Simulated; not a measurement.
# C_i (6-fold void) in SiC (F-43m), charge −1, part 2 of 2

One charge state (−1) of a self-interstitial in SiC (F-43m), run in a cell of 54 host atoms with 1 C put in.

Plane-wave PAW DFT, r2SCAN; relaxation and single points of a defect supercell at fixed charge in a uniform background.

So far. Step 2 (Relaxation, r2SCAN): Among the atoms that came to bonding distance: C12–C55 1.55 Å (from 1.81).

### Step 3. Single point

Level of this step: plane-wave PAW DFT, r2SCAN; single point of a charged defect supercell on the structure relaxed with r2SCAN; PAW set soft_1.

This run also reports how far each state near the gap is spread, and the spin density at the nuclei.

File qm1_M1.point/input.yaml:

```yaml
crystal:
  checkpoint: "../qm1_M1.relax.run"
  host: checkpoint
total_charge: -1
basis:
  ecutwfc: 500
  xc_grid: 2
hamiltonian:
  xc: r2scan
  pseudopotentials: { kind: paw, paw: { folder: soft_1 } }
kpoints:
  mp_grid: { grid: [2, 2, 2], shift: [0.5, 0.5, 0.5] }
magnetization:
  spin_polarized: true
  initial_magnetization: 1
  spin_locking: { lock_magnetization: hard }
scf:
  occupations: { method: fixed }
  max_iter: 60
output:
  forces: true
  eigenvalues: true
  charged_corrections:
    epsilon: 7.06
    static_epsilon: 10.43
    defect_position: [0.208333, 0.208333, 0.708333]
  eigenstates: { localisation: true }
  populations: true
  efg: {}
  band_densities: [{ bands: [v1, v1] }, { bands: [c1, c1] }]
  write_density: true
  write_potential: true
  volumetric_format: npy
  elf: true
checkpoint:
  read: "../qm1_M1.relax.run"
  write: "../qm1_M1.point.run"
  compress: false
  write_wavefunctions: false
  write_every: 100000
```

Launch:

```sh
$ dft run input.yaml --threads 4 --pin off --max-ram 7536MiB --backend cpu --events-out ev --progress --plain --runs-dir out
```

Numbers of over 12 decimals in the logs are rounded to 6 here.

Output:

```text
[...]
crystal.checkpoint: the structure is that of <dir>, a `relax` run, at its step 13: its result, under r2scan at a charge of -1 e; 55 atoms read, 0 with a starting moment; crystal.structure_sha256 for this input is
[...]
Crystal: 55 atoms, lattice volume = 558.142 Å³
Basis set: ecut = 500 eV, 14163 PW (Γ), exchange–correlation on 144×144×144 points (8 copies of the dense FFT grid, shifted against one another)
Bands: 166, of which v1, the nominal top of the filled ones, is band 111 counted from 1 (110 counted from 0)
Symmetry: 1 space group operations
[...]
k-points: 4 of 8 (time reversal used)
[...]
Stability of the state it starts from, as read at its close in the collinear treatment: not read, because the mixer in use, unlike msr1, does not test its closes by its own steps (another_mixer); its run was given moments
Starting moments: Σ|m| = 1 μB on 55 of 55 sites; this step starts from the density that it was given
[...]
SCF iter   1: F=—  HF=-24298.385069 eV  |F-HF|=—  |Δ(HF+E_count)|=         —  Δρ=1.58e-6 (↑1.57e-6 ↓1.58e-6)  dr2=3.25e-8  dr2_τ=1.75e-10  dr2_m=8.39e-12  M=1.000 μB ∫|m|=1.104 μB  β_m=1.20  ethr=4.65e-11  ⟨swp⟩=3.0  Hψ=3099  notcnv=0
[...]
SCF iter   2: F=-24298.385069 eV  HF=-24298.385069 eV  |F-HF|=8.02e-9  |Δ(HF+E_count)|=   5.90e-9  Δρ=1.18e-6 (↑1.18e-6 ↓1.18e-6)  dr2=1.82e-8  dr2_τ=9.86e-11  dr2_m=9.29e-13  M=1.000 μB ∫|m|=1.104 μB  ethr=1.47e-11  ⟨swp⟩=7.0  Hψ=6403  notcnv=0
SCF 1 converged in 2 iterations: F = -24298.385069 eV  dr2 = 1.82e-8
[...]
this state was not tested for a lower state beside it, because the mixer in use, unlike msr1, does not test its closes by its own steps (another_mixer; see scf.mixing.algorithm and scf.lower_state_search)
SCF converged after 2 iterations
Magnetization: 1.0000 μB (111.0000 up, 110.0000 down)
Absolute magnetization: 1.1074 μB (∫|ρ↑−ρ↓|, with the PAW one-centre terms)
[...]
Per-site moments (μB) at R_I (Å): [(0.00449263, 0.753474), (0.0020812, 0.771969), (0.00205935, 0.771969), [... 52 left out ...]
Free energy (F): -24298.385069 eV
[...]
Internal energy: -24298.385069 eV  (E = F + TS)
E sigma→0 (E₀):  -24298.385069 eV
Fermi energy:    11.376722 (↑ 11.376722, ↓ 10.464890) eV
[...]
--- Forces (eV/Å), atoms counted from 1 ---
  atom   1  Si     0.00067962     0.00238461    -0.00165739
  atom   2  C      0.00052084     0.00121389     0.00023683
  [... 3 atoms left out ...]
  atom   6  C      0.00019259    -0.00216565     0.00041378
  [... 4 atoms left out ...]
  atom  11  Si    -0.00275848    -0.00494133    -0.00122227
  atom  12  C      0.00074328     0.00072725     0.00003801
  [... 9 atoms left out ...]
  atom  22  C     -0.00046687     0.00014849     0.00117852
  atom  23  Si    -0.00510481     0.00209226    -0.00449773
  atom  24  C      0.00001711     0.00384116     0.00058099
  [... 2 atoms left out ...]
  atom  27  Si     0.00249602     0.00142650    -0.00138101
  atom  28  C      0.00075319    -0.00169082     0.00207307
  atom  29  Si    -0.00122225     0.00031737     0.00590343
  [... 25 atoms left out ...]
  atom  55  C      0.00211266    -0.00132445     0.00268324
  max |Σ_I F_I| component: 3.16e-3 eV/Å
--- PAW observables at the nuclei: V_zz in 10²¹ V/m², potentials from the cell's mean, atoms counted from 1 ---
  [... 10 lines on atoms farther from the defect left out ...]
  atom   6  C  V_zz =    +2.375184   η = 0.8780   by run symmetry: allowed
            electrostatic potential = -417.813500 V   contact ρ = 865.972318 e/Å³   contact ρ_s (e/Å³): all electrons +0.171720, valence +0.191326
  [... 8 lines on atoms farther from the defect left out ...]
  atom  11  Si V_zz =    +8.225688   η = 0.4573   by run symmetry: allowed
[...]
atom  12  C  V_zz =    +2.510458   η = 0.1701   by run symmetry: allowed
[...]
atom  22  C  V_zz =    +0.181241   η = 0.6241   by run symmetry: allowed
[...]
atom  23  Si V_zz =    +1.954458   η = 0.2223   by run symmetry: allowed
[...]
atom  24  C  V_zz =    -0.466436   η = 0.0469   by run symmetry: allowed
[...]
atom  27  Si V_zz =    +1.734636   η = 0.1892   by run symmetry: allowed
[...]
atom  28  C  V_zz =    +0.253892   η = 0.5575   by run symmetry: allowed
[...]
atom  29  Si V_zz =    +1.647121   η = 0.6972   by run symmetry: allowed
[...]
atom  55  C  V_zz =    +5.214270   η = 0.7714   by run symmetry: allowed
[...]
--- Charged-cell corrections in eV (Makov–Payne, q = -1.000 e, ε = 7.060 of the electrons, 10.430 with the ions) ---
[...]
E_corr1          = +0.357746  (monopole, q²α_M/2εL)
  F Makov-Payne    = n/a  (the rows are of the electrons' constant alone; dft place-levels tells what screens the charge)
[...]
--- Band table (eV; the first three rows and the last of 8) ---
[...]
[... further k-points left out ...]
--- Löwdin populations: 55 sites ---
  site symbol       q [e]    m [muB]
     0     Si      2.9477     0.0162
     1      C      4.9896     0.0034
  [... 3 atoms left out ...]
     5      C      4.7512     0.0340
  [... 4 atoms left out ...]
    10     Si      2.9810     0.2760
    11      C      4.7440     0.0064
  [... 9 atoms left out ...]
    21      C      4.9842     0.0074
    22     Si      2.9013     0.0157
    23      C      4.9967     0.0057
  [... 2 atoms left out ...]
    26     Si      2.9354     0.0054
    27      C      4.9805     0.0050
    28     Si      2.8901     0.0031
  [... 25 atoms left out ...]
    54      C      4.5662     0.0728
  spilling = 0.011116 (of n_electrons = 221.000000)
--- Band densities, each state counted as filled ---
  window                                       electrons  max residual (eV)  cut levels
  bands: [v1, v1]                    1.000000 + 1.000000             4.3e-5           0
  bands: [c1, c1]                    1.000000 + 1.000000             5.8e-5           0
```

Wall time 51 s (4 threads of Intel Xeon Platinum 8259CL at 2.50GHz (Skylake/Cascade Lake), shared host); peak memory 2.8 GiB.

States next to the filling edge at the first k-point, on the run's own zero (eigenstates.tsv). The participation number counts the atoms that a state is spread over, of 55; bands count from 0.

```tsv
spin	band	energy (eV)	occupation	participation	largest share on	share
down	104	8.803	1.00	40.1	C26	0.05
down	105	8.851	1.00	38.1	C30	0.05
down	106	9.266	1.00	38.3	C34	0.05
down	107	9.321	1.00	38.4	C30	0.04
down	108	9.895	1.00	8.6	C55	0.30
down	109	10.255	1.00	10.3	C55	0.23
down	110	11.796	0.00	20.1	Si11	0.17
down	111	12.402	0.00	49.8	Si3	0.03
down	112	12.531	0.00	47.3	Si43	0.04
down	113	12.787	0.00	47.6	Si11	0.04
down	114	13.044	0.00	51.7	Si7	0.03
up	105	8.833	1.00	38.1	C18	0.05
up	106	9.249	1.00	38.2	C34	0.05
up	107	9.296	1.00	38.4	C30	0.05
up	108	9.784	1.00	9.8	C55	0.27
up	109	10.159	1.00	11.0	C55	0.22
up	110	10.944	1.00	13.4	Si11	0.22
up	111	12.352	0.00	49.9	Si3	0.03
up	112	12.476	0.00	47.8	Si43	0.04
up	113	12.673	0.00	47.7	Si39	0.03
up	114	12.993	0.00	51.1	Si11	0.03
up	115	13.238	0.00	43.0	Si17	0.04
```

Under r2SCAN at the first k-point of a 2×2×2 shifted mesh, the highest filled state is spin up, spread over 13 of 55 atoms, and the lowest empty one, 0.85 eV above it, is spin down, spread over 20 of 55 atoms.

Valence electrons by atom (Löwdin), nearest atoms first, with the excess over far atoms of the same element, which can also hold differences between inequivalent host sites (the log counts sites from 0):

```tsv
atom	distance from the centre (Å)	electrons	excess
C55	0.66	4.566	-0.415
C6	1.71	4.751	-0.230
Si23	1.74	2.901	-0.057
C12	1.75	4.744	-0.237
Si29	1.79	2.890	-0.068
C24	1.96	4.997	0.016
Si11	2.32	2.981	0.023
Si27	2.78	2.935	-0.023
```

The largest moments in the atoms' spheres: Si11 0.05, C10 0.04, C55 0.03, C6 0.02, C48 0.02, C18 0.01 μB.

Isotropic hyperfine couplings from the contact spin densities (Fermi contact term with core polarisation, no dipolar part), the largest:

```tsv
atom	isotope	distance from the centre (Å)	contact spin density (e/Å³)	A (MHz)
Si11	29Si	2.32	1.98	-260.7
C10	13C	3.11	0.313	52.2
C18	13C	4.69	0.266	44.2
C48	13C	3.65	0.176	29.4
C6	13C	1.71	0.172	28.6
Si5	29Si	3.48	0.213	-28.0
C55	13C	0.66	0.159	26.4
C38	13C	4.18	0.125	20.8
C52	13C	5.18	0.104	17.3
Si9	29Si	4.28	0.129	-17.0
```

Spin density in the ab plane at fractional z = 0.708, through the centre, with atoms of Si and C within 0.45 Å of it.

Values in units of 1e-2 e/Å³, 13 rows by 16 columns, each cell a mean:
```
 0.2  0.9  0.5 -0.1  0.1  0.2  0.0  0.0  0.1  0.1  0.0  0.1  0.0  0.0  0.2  0.1
 0.4  0.3  0.0  0.0  0.1  0.2  0.1  0.1  0.1  0.1  0.1  0.0  0.1  0.1  0.0  0.0
 0.8  2.0  0.8  0.1  0.1  0.2  0.2  0.1  0.1  0.1  0.1  0.1  0.1  0.1  0.1  0.1
 0.0  0.0  0.1  0.0  0.0  0.0  0.0  0.2  0.2  0.0  0.0  0.0  0.0  0.0  0.0  0.0
 0.1  0.2  0.1  0.1  0.1  0.0  0.1  0.2  0.2  0.1  0.3  0.2  0.0  0.1  0.1  0.1
 0.1  0.2  0.2  0.2  0.2  0.1  0.0  0.1  0.1  0.1  0.3  0.4  0.0  0.0  0.1  0.2
 0.1  0.0  0.0  0.1  0.1  0.1  0.1  0.4  0.1  0.0  0.0  0.1  0.0  0.2  0.2  0.1
 0.0  0.0  0.2  0.2  0.1  0.1  0.1  0.8  0.6  0.0  0.5  1.4  2.1  1.0  0.5  0.1
 0.0  0.5  0.2  0.0  0.1  0.0  0.0  0.1  0.2  0.1  0.2  0.1 -0.1 -0.1  0.1  0.1
 0.1  1.3  2.6  0.7  0.0  0.0  0.1  0.1  0.0  0.1  0.3  0.0  0.1  1.7  2.9  1.0
-0.5  0.9  2.1  1.3  0.1  0.1  0.1  0.1  0.1  0.1  0.2  0.4  0.1  0.7  2.6  1.6
-0.5  2.2  1.0 -0.1 -0.1  0.0  0.3  0.1  0.1  0.1  0.0  0.1  0.8  0.2  0.1 -0.2
 0.7  2.0  0.8 -0.1  0.2  0.1  0.1  0.1  0.1  0.1  0.0  0.0  0.0  0.4  0.4  0.2
```
Columns run along a (9.2 Å), rows up along b (9.2 Å). Atoms in or near the plane, at fractional coordinates: Si at (0.00, 0.01), Si at (0.01, 0.66), C at (0.09, 0.75), Si at (0.34, 0.01), C at (0.43, 0.07), Si at (0.34, 0.32), C at (0.42, 0.42), Si at (0.34, 0.67), C at (0.42, 0.75), Si at (0.68, 0.99), C at (0.75, 0.08), Si at (0.66, 0.33), C at (0.74, 0.42), Si at (0.67, 0.67) and more.

Electrostatic potential energy in the ab plane at fractional z = 0.708, through the centre, with atoms of Si and C within 0.45 Å of it. With pseudopotentials it is smooth inside the atoms' cores, unlike the true potential.

Ten even steps from '0' (-32 eV) to '9' (12 eV), each cell a mean:
```
21589972222799851323899841
22689997323699984212799985
77899999877899998656899998
86789999986799999977899999
83148999961159999962379999
84005876772016866761038878
56424742356326622365127633
24778841325778722236778622
32589962222799842224899732
11489986322799984224899962
54689999766899998767899997
88889999986799999866899999
97568999972269999830389999
97315887872017877740058999
98524753366226632464257778
87556741225778722237777546
75114862332799842325898534
76100685212699984224899755
88510498755799998667899987
87765799987799999876899999
86347889985369999851279989
87215765685016877861037756
36645741246324742365237521
23788842324777732226778623
```
Columns run along a (9.2 Å; values clipped at the 3rd and 97th percentile), rows up along b (9.2 Å). Atoms in or near the plane, at fractional coordinates: Si at (0.00, 0.01), Si at (0.01, 0.66), C at (0.09, 0.75), Si at (0.34, 0.01), C at (0.43, 0.07), Si at (0.34, 0.32), C at (0.42, 0.42), Si at (0.34, 0.67), C at (0.42, 0.75), Si at (0.68, 0.99), C at (0.75, 0.08), Si at (0.66, 0.33), C at (0.74, 0.42), Si at (0.67, 0.67) and more.

Valence density in the ab plane at fractional z = 0.708, through the centre, with atoms of Si and C within 0.45 Å of it. It is the smooth field of the valence electrons, not physical close to the nuclei.

Ten even steps from '0' (0.1 e/Å³) to '9' (1.6 e/Å³), each cell a mean:
```
01111121001222221002211111
22100001222100011111100011
34310000244210001243200001
36531000246520001256410001
47973101259962101368841001
37997321258996311369984211
35787531246887421257886421
13444431023444420124554420
01221121001211221012222220
11110001122100011221100011
23210001244210001343100001
24431000246520001466410000
25763100258852101489731000
14786321258995312479973100
13677532246887421357885211
34776531123454421124444211
36997421001222221012222211
36999521111100011221101111
24689631233210001343100011
24566421135521001356410001
35665321137863101369842111
35787421247996311369984211
24577531136887531247886421
12334431013455431124444320
```
Columns run along a (9.2 Å), rows up along b (9.2 Å). Atoms in or near the plane, at fractional coordinates: Si at (0.00, 0.01), Si at (0.01, 0.66), C at (0.09, 0.75), Si at (0.34, 0.01), C at (0.43, 0.07), Si at (0.34, 0.32), C at (0.42, 0.42), Si at (0.34, 0.67), C at (0.42, 0.75), Si at (0.68, 0.99), C at (0.75, 0.08), Si at (0.66, 0.33), C at (0.74, 0.42), Si at (0.67, 0.67) and more.

### Step 4. Summary of results

```json
{"charge": "−1", "total moment": "1.00 μB, locked in the input", "energy gained in the first finished relaxation of this state as set up": "5.32 eV, from the start as set up", "largest displacement from the places given at the start": "0.67 Å", "neighbours of C55": "C 1.55, C 1.67, Si 1.70, Si 2.12, Si 2.20, C 2.62, C 2.64 Å", "highest filled state at the first k-point": "spin up, spread over 13 of 55 atoms", "lowest empty state at the first k-point": "0.85 eV above it, spin down, spread over 20 of 55 atoms", "largest contact hyperfine coupling": "-261 MHz (29Si, Si11)"}
```

In words: At charge −1 the cell relaxes by 5.32 eV from its start (a figure that depends in part on that start) in its first finished relaxation; after the last one (r2SCAN) atoms stand up to 0.67 Å from the places given at the start; at the first k-point the highest filled state is spread over 13 of 55 atoms and the lowest empty one lies 0.85 eV above it. The energy fell by 5.323 eV from the randomly displaced start; against the sites as typed, Si11 ends farthest off, by 0.67 Å, once the mean shift is taken out. C55 ends 0.66 Å from where it was put, so the defect's name tells the start alone. What this leaves open: r2SCAN makes the gap too small and tends to spread out bound carriers.

[Logs are printed without paths, hosts, clocks, repeated set-up lines and the standing remarks that a program may print on its own settings, such as how far it seeks lower states.]

[Hosts, paths, dates, database ids (printed as entryN), source tags and the programs' standing remarks are cut or masked in the printed files.]

[A defect's name tells the site on which it was built; relaxed atoms can leave that site.]

[For some hosts the program warned that the k-mesh of the response run may be too coarse for force constants and the static dielectric constant; such warnings are not shown here.]
